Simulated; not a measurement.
# How fast states decay through H2IBr

Aim: relax a made-up compound, H2IBr, and see how good a tunnel barrier it would be. It is built by putting I for part of the Br in the HBr structure of space group Cmc2_1, with the volume rescaled by atomic radii. The parent structure comes from the Materials Project.

Calculated with an electronic-structure code; PBE DFT, plane waves, PAW files, in the first sound run; inputs show where later runs differ.

The structure was built from a prototype and need not be the compound's stable phase.

## Step 1: The starting structure

It takes space group Cm (No. 8, monoclinic). Conventional cell: a = 5.637 Å, b = 6.783 Å, c = 5.683 Å, α = 90.00°, β = 90.00°, γ = 90.00°. Nearest to H lie 1 I at 1.51 Å. Nearest to H lie 1 Br at 1.51 Å. I has 1 H at 1.51 Å nearest. Br has 1 H at 1.51 Å nearest. It derives from HBr. I for part of the Br in the HBr structure of space group Cmc2_1. Farther neighbours and most contacts between anions are not listed.

As a file:

```cif
data_structure
_symmetry_space_group_name_H-M 'P 1'
_symmetry_Int_Tables_number 1
_cell_length_a 4.4099
_cell_length_b 4.4099
_cell_length_c 5.6827
_cell_angle_alpha 90.000
_cell_angle_beta 90.000
_cell_angle_gamma 79.462
_cell_volume 108.65
loop_
_atom_site_label
_atom_site_type_symbol
_atom_site_fract_x
_atom_site_fract_y
_atom_site_fract_z
_atom_site_occupancy
H1 H 0.05593 0.94407 0.31829 1
H2 H 0.94407 0.05593 0.81829 1
I3 I 0.24863 0.75137 0.50271 1
Br4 Br 0.75137 0.24863 0.00271 1
```

## Step 2: Cell and atoms at rest

The substituted atoms don't fit the parent's cell, so cell and atoms relax together. A small smearing keeps the run stable in case the gap closes on the way.

The input, input.yaml:

```yaml
crystal:
  lattice:
    - [3.3914314513, -2.8187168942, 0.0]
    - [3.3914314513, 2.8187168942, 0.0]
    - [0.0, 0.0, 5.6827141709]
  atoms:
    - { symbol: H, position: [0.05592978, 0.94407022, 0.31828762] }
    - { symbol: H, position: [0.94407022, 0.05592978, 0.81828762] }
    - { symbol: I, position: [0.24863407, 0.75136593, 0.50271238] }
    - { symbol: Br, position: [0.75136593, 0.24863407, 0.00271238] }
kpoints:
  mp_grid: { grid: [6, 6, 4] }
scf:
  occupations: { method: gaussian, width: 0.03 }
hamiltonian:
  xc: pbe
output:
  forces: true
  stress: true
relax:
  f_tol: 0.02
  max_steps: 60
  cell: {}
```

Started as:

```bash
> dft run input.yaml --threads 2 --pin off --max-ram 4096MiB --backend cpu --events-out ev --progress --plain --runs-dir out
```

Numbers of over 12 decimals in the logs are rounded to 6 here.

The program printed:

```text
Engine: dft, aarch64-unknown-linux-gnu
Pseudopotentials: kind: paw
Pseudopotential: H, paw, valence charge 1, recommended cutoff 420 eV (normal), H.paw
Pseudopotential: I, paw, valence charge 17, recommended cutoff 420 eV (normal), I.paw
Pseudopotential: Br, paw, valence charge 7, recommended cutoff 420 eV (normal), Br.paw
Functional definition: PBE
  parameter kappa = 0.804
  parameter beta = 0.066725
  exchange = pbe_x(kappa = kappa, mu = beta*pi^2/3)
  correlation = pbe_c(beta = beta)
Crystal: 4 atoms, lattice volume = 108.648 Å³
Basis set: ecut = 420 eV, 2109 PW (Γ), exchange–correlation on 60×60×80 points (8 copies of the dense FFT grid, shifted against one another)
Bands: 17, of which v1, the nominal top of the filled ones, is band 13 counted from 1 (12 counted from 0)
Symmetry: 2 space group operations
Space group: Cm (ITA 8), of the structure as read, at distance tolerance 4.8e-5 Å
k-points: 47 of 144 (time reversal used)
Non-local potential: H, projectors of the file, l = 0: 2, l = 1: 1
Non-local potential: I, projectors of the file, l = 0: 2, l = 1: 2, l = 2: 2, l = 3: 2
Non-local potential: Br, projectors of the file, l = 0: 2, l = 1: 2, l = 2: 2
PAW form: soft (Blöchl's): semilocal exchange-correlation on the pseudo side does not see the compensation charge
PAW one-centre angular grid: H, 110 points (default); XC on 64 Gauss nodes
PAW one-centre angular grid: I, 590 points (default); XC on 64 Gauss nodes
PAW one-centre angular grid: Br, 110 points (default); XC on 64 Gauss nodes
Initial density: superposition of atomic densities (neutral atoms: chi_scale 0, normalization atom), corrected by the library's trained network
Initial wavefunctions: pseudopotential atomic-orbital guess
Functional: x = pbe(κ = 0.804, μ = 0.219515), c = pbe(β = 0.066725)
SCF iter   1: F=—  HF=-10328.071251 eV  |F-HF|=—  |Δ(HF+E_count)|=         —  Δρ=1.96e-3  dr2=5.61e-3  ethr=1.77e-3  ⟨swp⟩=7.3  Hψ=5183  notcnv=0
preconditioner: auto → none  [insulator: Δε(μ)=4.196 eV  Ē_g=11.189 eV  σ=0.030 eV  W_gap=1.00  n_scr=16 (ndim 8)  ℏωp=14.2 eV  f_vac=0.115  D(μ)=0.00/eV (n_scr^D=0)  ε∞_Penn≈2.6]
SCF iter   2: F=—  HF=-10328.071546 eV  |F-HF|=—  |Δ(HF+E_count)|=   2.95e-4  Δρ=8.56e-4  dr2=6.76e-4  ethr=2.16e-5  ⟨swp⟩=2.8  Hψ=1832  notcnv=0
SCF iter   3: F=—  HF=-10328.072095 eV  |F-HF|=—  |Δ(HF+E_count)|=   5.48e-4  Δρ=3.64e-4  dr2=1.61e-4  ethr=2.60e-6  ⟨swp⟩=2.0  Hψ=1509  notcnv=0
SCF iter   4: F=—  HF=-10328.072115 eV  |F-HF|=—  |Δ(HF+E_count)|=   2.01e-5  Δρ=1.31e-4  dr2=1.20e-5  ethr=6.19e-7  ⟨swp⟩=2.0  Hψ=1410  notcnv=0
SCF iter   5: F=—  HF=-10328.072142 eV  |F-HF|=—  |Δ(HF+E_count)|=   2.70e-5  Δρ=3.12e-5  dr2=1.51e-6  ethr=4.61e-8  ⟨swp⟩=2.0  Hψ=1081  notcnv=0
SCF iter   6: F=-10328.072142 eV  HF=-10328.072142 eV  |F-HF|=8.05e-8  |Δ(HF+E_count)|=   3.26e-7  Δρ=9.43e-6  dr2=6.31e-8  ethr=3.85e-10  ⟨swp⟩=4.0  Hψ=3657  notcnv=0
SCF 1 converged in 6 iterations: F = -10328.072142 eV  dr2 = 6.31e-8
  greatest PAW one-centre occupation: 0.999 electrons in one spin orbital (limit 2), on the I atom at site 2 (counted from 0), in its partial waves of l = 2
relax step   1: F+E_penalty+E_count = -10328.07214202 eV  Δ(F+E_penalty+E_count) = +0.000e0 eV  max|allowed force component| = 2.305e0 eV/Å  Δτ_max = 0.0000 Å  P = +2.539 GPa  Ω = 108.648 Å³  (6 SCF iters, dr2 threshold 1.00e-7 eV, accepted)
Crystal: 4 atoms, lattice volume = 113.503 Å³
Basis set: ecut = 420 eV, 2241 PW (Γ), exchange–correlation on 60×60×80 points (8 copies of the dense FFT grid, shifted against one another)
Initial density: handed on by an earlier stage of this run
Initial wavefunctions: those handed on with the density
iter 1 solved again at ethr=7.55e-4 eV; its pass at ethr=3.10e-3 eV (dr2=1.96e-1 eV) is discarded
SCF iter   1: F=—  HF=-10328.312927 eV  |F-HF|=—  |Δ(HF+E_count)|=         —  Δρ=1.67e-2  dr2=1.90e-1  ethr=7.55e-4  ⟨swp⟩=1.0  Hψ=5976  notcnv=0
preconditioner: auto → Resta (q_TF=auto, 2.134 Å⁻¹)  ε∞=2.6  [insulator: Δε(μ)=3.966 eV  Ē_g=10.942 eV  σ=0.030 eV  W_gap=1.00  n_scr=20 (ndim 8)  ℏωp=13.9 eV  f_vac=0.147  D(μ)=0.00/eV (n_scr^D=0)  ε∞_Penn≈2.6]
SCF iter   2: F=—  HF=-10328.272592 eV  |F-HF|=—  |Δ(HF+E_count)|=   4.03e-2  Δρ=6.83e-3  dr2=2.04e-2  ethr=7.30e-4  ⟨swp⟩=3.0  Hψ=1667  notcnv=0
SCF iter   3: F=—  HF=-10328.273273 eV  |F-HF|=—  |Δ(HF+E_count)|=   6.81e-4  Δρ=2.18e-3  dr2=2.27e-3  ethr=7.83e-5  ⟨swp⟩=3.0  Hψ=1108  notcnv=0
SCF iter   4: F=—  HF=-10328.273989 eV  |F-HF|=—  |Δ(HF+E_count)|=   7.16e-4  Δρ=2.50e-4  dr2=5.63e-5  ethr=8.75e-6  ⟨swp⟩=2.1  Hψ=1495  notcnv=0
SCF iter   5: F=—  HF=-10328.274010 eV  |F-HF|=—  |Δ(HF+E_count)|=   2.15e-5  Δρ=5.89e-5  dr2=3.92e-6  ethr=2.16e-7  ⟨swp⟩=2.2  Hψ=1510  notcnv=0
SCF iter   6: F=-10328.274012 eV  HF=-10328.274012 eV  |F-HF|=3.90e-7  |Δ(HF+E_count)|=   1.48e-6  Δρ=1.76e-5  dr2=3.61e-7  ethr=1.54e-9  ⟨swp⟩=6.0  Hψ=3415  notcnv=0
SCF 2 converged in 6 iterations: F = -10328.274012 eV  dr2 = 3.61e-7
relax step   2: F+E_penalty+E_count = -10328.27401191 eV  Δ(F+E_penalty+E_count) = -2.019e-1 eV  max|allowed force component| = 2.792e-1 eV/Å  Δτ_max = 0.1926 Å  P = +0.177 GPa  Ω = 113.503 Å³  energy of the carried Pulay correction = -1.372e-3 eV  (6 SCF iters, dr2 threshold 4.00e-7 eV, accepted)
Crystal: 4 atoms, lattice volume = 115.701 Å³
Basis set: ecut = 420 eV, 2293 PW (Γ), exchange–correlation on 60×60×80 points (8 copies of the dense FFT grid, shifted against one another)
iter 1 solved again at ethr=6.19e-4 eV; its pass at ethr=3.10e-3 eV (dr2=1.61e-1 eV) is discarded
SCF iter   1: F=—  HF=-10328.328502 eV  |F-HF|=—  |Δ(HF+E_count)|=         —  Δρ=1.71e-2  dr2=1.62e-1  ethr=6.19e-4  ⟨swp⟩=1.0  Hψ=6053  notcnv=0
preconditioner: auto → Resta (q_TF=auto, 2.127 Å⁻¹)  ε∞=2.6  [insulator: Δε(μ)=4.073 eV  Ē_g=10.918 eV  σ=0.030 eV  W_gap=1.00  n_scr=20 (ndim 8)  ℏωp=13.8 eV  f_vac=0.139  D(μ)=0.00/eV (n_scr^D=0)  ε∞_Penn≈2.6]
SCF iter   2: F=—  HF=-10328.299507 eV  |F-HF|=—  |Δ(HF+E_count)|=   2.90e-2  Δρ=7.23e-3  dr2=2.63e-2  ethr=6.19e-4  ⟨swp⟩=3.2  Hψ=1608  notcnv=0
SCF iter   3: F=—  HF=-10328.300626 eV  |F-HF|=—  |Δ(HF+E_count)|=   1.12e-3  Δρ=1.67e-3  dr2=1.77e-3  ethr=1.01e-4  ⟨swp⟩=2.3  Hψ=1331  notcnv=0
SCF iter   4: F=—  HF=-10328.301412 eV  |F-HF|=—  |Δ(HF+E_count)|=   7.86e-4  Δρ=2.82e-4  dr2=8.30e-5  ethr=6.82e-6  ⟨swp⟩=2.0  Hψ=1230  notcnv=0
SCF iter   5: F=—  HF=-10328.301479 eV  |F-HF|=—  |Δ(HF+E_count)|=   6.63e-5  Δρ=6.39e-5  dr2=7.42e-6  ethr=3.19e-7  ⟨swp⟩=2.1  Hψ=1128  notcnv=0
[...]
relax step   5: F+E_penalty+E_count = -10328.31215938 eV  Δ(F+E_penalty+E_count) = -3.725e-3 eV  max|allowed force component| = 5.205e-2 eV/Å  Δτ_max = 0.0239 Å  P = +0.137 GPa  Ω = 118.929 Å³  energy of the carried Pulay correction = -2.837e-3 eV  (5 SCF iters, dr2 threshold 3.82e-7 eV, accepted)
relax step   6: F+E_penalty+E_count = -10328.31802540 eV  Δ(F+E_penalty+E_count) = -5.866e-3 eV  max|allowed force component| = 7.779e-2 eV/Å  Δτ_max = 0.0297 Å  P = +0.109 GPa  Ω = 126.234 Å³  energy of the carried Pulay correction = -4.702e-3 eV  (6 SCF iters, dr2 threshold 2.77e-7 eV, accepted)
relax step   7: F+E_penalty+E_count = -10328.31944922 eV  Δ(F+E_penalty+E_count) = -1.424e-3 eV  max|allowed force component| = 3.613e-2 eV/Å  Δτ_max = 0.0295 Å  P = +0.076 GPa  Ω = 127.935 Å³  energy of the carried Pulay correction = -5.120e-3 eV  (5 SCF iters, dr2 threshold 3.78e-7 eV, accepted)
relax step   8: F+E_penalty+E_count = -10328.32024241 eV  Δ(F+E_penalty+E_count) = -7.932e-4 eV  max|allowed force component| = 2.404e-2 eV/Å  Δτ_max = 0.0127 Å  P = -0.000 GPa  Ω = 127.735 Å³  energy of the carried Pulay correction = -5.071e-3 eV  (5 SCF iters, dr2 threshold 8.16e-8 eV, accepted)
relax step   9: F+E_penalty+E_count = -10328.32025197 eV  Δ(F+E_penalty+E_count) = -9.555e-6 eV  max|allowed force component| = 4.449e-3 eV/Å  Δτ_max = 0.0067 Å  P = +0.008 GPa  Ω = 128.447 Å³  energy of the carried Pulay correction = -5.245e-3 eV  (5 SCF iters, dr2 threshold 3.61e-8 eV, accepted)
relax step  10: F+E_penalty+E_count = -10328.32873503 eV  Δ(F+E_penalty+E_count) = -8.483e-3 eV  max|allowed force component| = 2.212e-3 eV/Å  Δτ_max = 0.0000 Å  P = +0.061 GPa  Ω = 128.447 Å³  stress off target by 1.25e-1 GPa  SCF on the basis re-selected at this cell (its energy is not comparable with the rows above)  (9 SCF iters)
relax step  11: F+E_penalty+E_count = -10328.32950036 eV  Δ(F+E_penalty+E_count) = -7.653e-4 eV  max|allowed force component| = 2.828e-3 eV/Å  Δτ_max = 0.0038 Å  P = +0.037 GPa  Ω = 130.440 Å³  energy of the carried Pulay correction = -4.775e-4 eV  (5 SCF iters, dr2 threshold 3.93e-8 eV, accepted)
relax step  12: F+E_penalty+E_count = -10328.32995297 eV  Δ(F+E_penalty+E_count) = -4.526e-4 eV  max|allowed force component| = 2.518e-2 eV/Å  Δτ_max = 0.0155 Å  P = +0.016 GPa  Ω = 135.021 Å³  energy of the carried Pulay correction = -1.637e-3 eV  (6 SCF iters, dr2 threshold 2.14e-8 eV, accepted)
relax step  13: F+E_penalty+E_count = -10328.32652171 eV  Δ(F+E_penalty+E_count) = +3.431e-3 eV  max|allowed force component| = 8.103e-2 eV/Å  Δτ_max = 0.0445 Å  P = -0.052 GPa  Ω = 139.680 Å³  energy of the carried Pulay correction = -2.913e-3 eV  (6 SCF iters, dr2 threshold 3.96e-8 eV, rejected (line search))
relax step  14: F+E_penalty+E_count = -10328.32984656 eV  Δ(F+E_penalty+E_count) = +1.064e-4 eV  max|allowed force component| = 7.183e-3 eV/Å  Δτ_max = 0.0125 Å  P = -0.010 GPa  Ω = 136.332 Å³  energy of the carried Pulay correction = -1.987e-3 eV  (9 SCF iters, accepted)
Basis set: ecut = 420 eV, 2667 PW (Γ), exchange–correlation on 72×72×80 points (8 copies of the dense FFT grid, shifted against one another)
iter 1 solved again at ethr=1.55e-6 eV; its pass at ethr=3.10e-3 eV (dr2=4.03e-4 eV) is discarded
SCF iter   1: F=—  HF=-10328.311082 eV  |F-HF|=—  |Δ(HF+E_count)|=         —  Δρ=6.19e-4  dr2=2.55e-5  ethr=1.55e-6  ⟨swp⟩=3.1  Hψ=7345  notcnv=0
preconditioner: auto → Resta (q_TF=auto, 2.070 Å⁻¹)  ε∞=2.4  [insulator: Δε(μ)=4.265 eV  Ē_g=10.805 eV  σ=0.030 eV  W_gap=1.00  n_scr=20 (ndim 8)  ℏωp=12.7 eV  f_vac=0.273  D(μ)=0.00/eV (n_scr^D=0)  ε∞_Penn≈2.4]
SCF iter   2: F=—  HF=-10328.324344 eV  |F-HF|=—  |Δ(HF+E_count)|=   1.33e-2  Δρ=3.11e-4  dr2=5.17e-6  ethr=9.81e-8  ⟨swp⟩=2.8  Hψ=1496  notcnv=0
SCF iter   3: F=—  HF=-10328.330300 eV  |F-HF|=—  |Δ(HF+E_count)|=   5.96e-3  Δρ=1.45e-4  dr2=1.51e-6  ethr=1.99e-8  ⟨swp⟩=2.0  Hψ=1365  notcnv=0
SCF iter   4: F=—  HF=-10328.332148 eV  |F-HF|=—  |Δ(HF+E_count)|=   1.85e-3  Δρ=1.06e-5  dr2=7.64e-8  ethr=5.82e-9  ⟨swp⟩=2.0  Hψ=1334  notcnv=0
SCF iter   5: F=—  HF=-10328.332156 eV  |F-HF|=—  |Δ(HF+E_count)|=   7.70e-6  Δρ=2.13e-6  dr2=1.15e-8  ethr=2.94e-10  ⟨swp⟩=2.0  Hψ=1132  notcnv=0
SCF iter   6: F=—  HF=-10328.332156 eV  |F-HF|=—  |Δ(HF+E_count)|=   8.39e-8  Δρ=7.96e-7  dr2=2.07e-9  ethr=4.44e-11  ⟨swp⟩=2.0  Hψ=1095  notcnv=0
SCF iter   7: F=—  HF=-10328.332156 eV  |F-HF|=—  |Δ(HF+E_count)|=   2.56e-9  Δρ=3.45e-7  dr2=4.00e-10  ethr=7.96e-12  ⟨swp⟩=2.1  Hψ=1067  notcnv=0
SCF iter   8: F=—  HF=-10328.332156 eV  |F-HF|=—  |Δ(HF+E_count)|=  5.88e-10  Δρ=1.30e-7  dr2=6.00e-11  ethr=1.54e-12  ⟨swp⟩=2.0  Hψ=1112  notcnv=0
SCF iter   9: F=-10328.332156 eV  HF=-10328.332156 eV  |F-HF|=1.82e-12  |Δ(HF+E_count)|=  9.64e-11  Δρ=2.92e-8  dr2=2.65e-12  ethr=1.00e-12  ⟨swp⟩=5.0  Hψ=2852  notcnv=0
SCF 15 converged in 9 iterations: F = -10328.332156 eV  dr2 = 2.65e-12
relax step  15: F+E_penalty+E_count = -10328.33215611 eV  Δ(F+E_penalty+E_count) = -2.310e-3 eV  max|allowed force component| = 8.183e-3 eV/Å  Δτ_max = 0.0000 Å  P = -0.009 GPa  Ω = 136.332 Å³  stress off target by 3.27e-2 GPa  SCF on the basis re-selected at this cell (its energy is not comparable with the rows above)  (9 SCF iters)
basis re-selected at this cell: Δ(F+E_penalty+E_count) = -2.310e-3 eV, ΔP = +0.001 GPa vs the last step (what re-selecting the basis moved, of the pressure what is left beyond the Pulay correction that the steps carried, after the strain that the cell walked since its last selection, with what the two solves' SCF thresholds leave and, on support functions, any second-order correction that the steps lacked; it is no measure of the basis error at this ecutwfc). The dense FFT grid was sized anew with the basis: this SCF ran on 36×36×40 points, the steps before it on 32×32×40, so part of this shift can come from that change (see relax.cell in the input reference). [rest of the remark cut]
SCF converged after 9 iterations
Free energy (F): -10328.332156 eV
Harris-Foulkes:  -10328.332156 eV  (|F-HF|=1.82e-12)
Internal energy: -10328.332156 eV  (E = F + TS)
E sigma→0 (E₀):  -10328.332156 eV
Fermi energy:    1.131243 eV
--- Per-component energies (eV) ---
  E_band       = -533.289242
  E_kinetic    = 344.656961
  E_local      = -2992.156555  (includes V_loc(G=0)·N_el)
  E_nonlocal   = -17.143185
  E_hartree    = 1406.357894
  E_xc         = -407.699966
  E_vxc        = -251.511455  (∫ρ·V_xc dr)
  E_paw        = -7064.217082  (= ΣΔE_a)
  E_vpaw       = -429.848570  (= ΣTr[D̂ρ^β])
  E_aug_tail   = -0.002146  (compensation charges beyond the density's cutoff)
  E_ewald      = -1598.128077
  E_smearing   = -0.000000  (= −TS)
  E_closure    = 0.000000  (closes the sum)
  Σ components = -10328.332156   (vs F -10328.332156, Δ=0.00e0)
--- Forces (eV/Å), atoms counted from 1 ---
  atom   1  H      0.00000000    -0.00304365     0.00298390
  atom   2  H      0.00000000     0.00497355     0.00459826
  atom   3  I      0.00000000     0.00625315    -0.00151990
  atom   4  Br     0.00000000    -0.00818308    -0.00606206
  max |Σ_I F_I| component: 1.92e-7 eV/Å
--- Stress (GPa, compression-positive) ---
        0.017510       0.000000      -0.000000
        0.000000      -0.021339      -0.010289
       -0.000000      -0.010289      -0.023319
  P = ⅓ Tr σ = -0.0090 GPa (-0.090 kbar)
--- Relaxed structure (13 steps of the walk, 12 accepted, 2 SCFs on fresh bases) ---
  F+E_penalty+E_count = -10328.33215611 eV   max|allowed force component| = 8.183e-3 eV/Å   (the final SCF, on the basis selected at the relaxed cell)
  cell:  # Å, volume = 136.3316 Å³
    - [4.028391, -2.912558, -0.018376]
    - [4.028391, 2.912558, 0.018376]
    - [1.3262777773584417e-16, 0.037046, 5.810024]
  atoms:
    - { symbol: H, position: [0.050299, 0.949701, 0.310168] }
    - { symbol: H, position: [0.940014, 0.059986, 0.820374] }
    - { symbol: I, position: [0.249030, 0.750970, 0.515703] }
    - { symbol: Br, position: [0.760657, 0.239343, -0.00424426] }
```

It took 54 s on 2 threads of Arm Neoverse V2, shared host; peak memory 0.43 GiB; 1.8 min of CPU time.

Relaxation path:

| step | energy less that of the first step (eV) | largest force component (eV/Å) | pressure (GPa) | volume (Å³) |
| --- | --- | --- | --- | --- |
| 1 | 0.0000 | 2.3053 | 2.54 | 108.65 |
| 2 | -0.2019 | 0.2792 | 0.18 | 113.50 |
| 3 | -0.2293 | 0.1714 | -0.02 | 115.70 |
| 4 | -0.2363 | 0.0624 | 0.17 | 116.94 |
| 5 | -0.2400 | 0.0520 | 0.14 | 118.93 |
| 6 | -0.2459 | 0.0778 | 0.11 | 126.23 |
| 7 | -0.2473 | 0.0361 | 0.08 | 127.94 |
| 8 | -0.2481 | 0.0240 | 0.00 | 127.73 |
| 9 | -0.2481 | 0.0044 | 0.01 | 128.45 |
| 10* | -0.2566 | 0.0022 | 0.06 | 128.45 |
| 11 | -0.2574 | 0.0028 | 0.04 | 130.44 |
| 12 | -0.2578 | 0.0252 | 0.02 | 135.02 |
| 13 | -0.2544 | 0.0810 | -0.05 | 139.68 |
| 14 | -0.2577 | 0.0072 | -0.01 | 136.33 |
| 15* | -0.2600 | 0.0082 | -0.01 | 136.33 |

Relaxation steps marked * repeat the geometry before them on a plane-wave basis chosen anew for their cell, so energy and pressure can jump there. Relaxation step 13 was tried and not accepted.

The run keeps the 2 symmetry operations that it works with, so distortions that break them were not tested.

| cell as run | before | after | change |
| --- | --- | --- | --- |
| a (Å) | 4.410 | 4.971 | +12.7 % |
| b (Å) | 4.410 | 4.971 | +12.7 % |
| c (Å) | 5.683 | 5.810 | +2.2 % |
| α (°) | 90.00 | 89.57 | -0.5 % |
| β (°) | 90.00 | 90.43 | +0.5 % |
| γ (°) | 79.46 | 71.74 | -9.7 % |
| volume (Å³/atom) | 27.16 | 34.08 | +25.5 % |

The atoms that moved most (Å, as changes of fractional coordinates times the final cell):

| atom | dx | dy | dz | length |
| --- | --- | --- | --- | --- |
| I3 | 0.000 | -0.002 | 0.075 | 0.075 |
| Br4 | 0.000 | -0.054 | -0.041 | 0.068 |
| H1 | 0.000 | 0.032 | -0.047 | 0.057 |
| H2 | 0.000 | 0.024 | 0.012 | 0.027 |

Final coordinates:

```xyz
4
Lattice="4.0284 -2.9126 -0.0184 4.0284 2.9126 0.0184 0.0000 0.0370 5.8100" Properties=species:S:1:pos:R:3 pbc="T T T"
H     4.0284    2.6310    1.8186
H     4.0284   -2.5327    4.7502
I     4.0284    1.4810    3.0055
Br    4.0284   -1.5185   -0.0342
```

Numbers from this step:

| Quantity | Value |
| --- | --- |
| free energy | -10328.3322 eV |
| Fermi energy | 1.131 eV |
| pressure | -0.009049 GPa |

The largest force component on a free atom ends at 0.0082 eV/Å.

(Part 1 of 3 ends here.)

[Logs are printed without paths, hosts, clocks, repeated set-up lines and the standing remarks that a program may print on its own settings, such as how far it seeks lower states.]

[Hosts, paths, dates, database ids (printed as entryN), source tags and the programs' standing remarks are cut or masked in the printed files.]
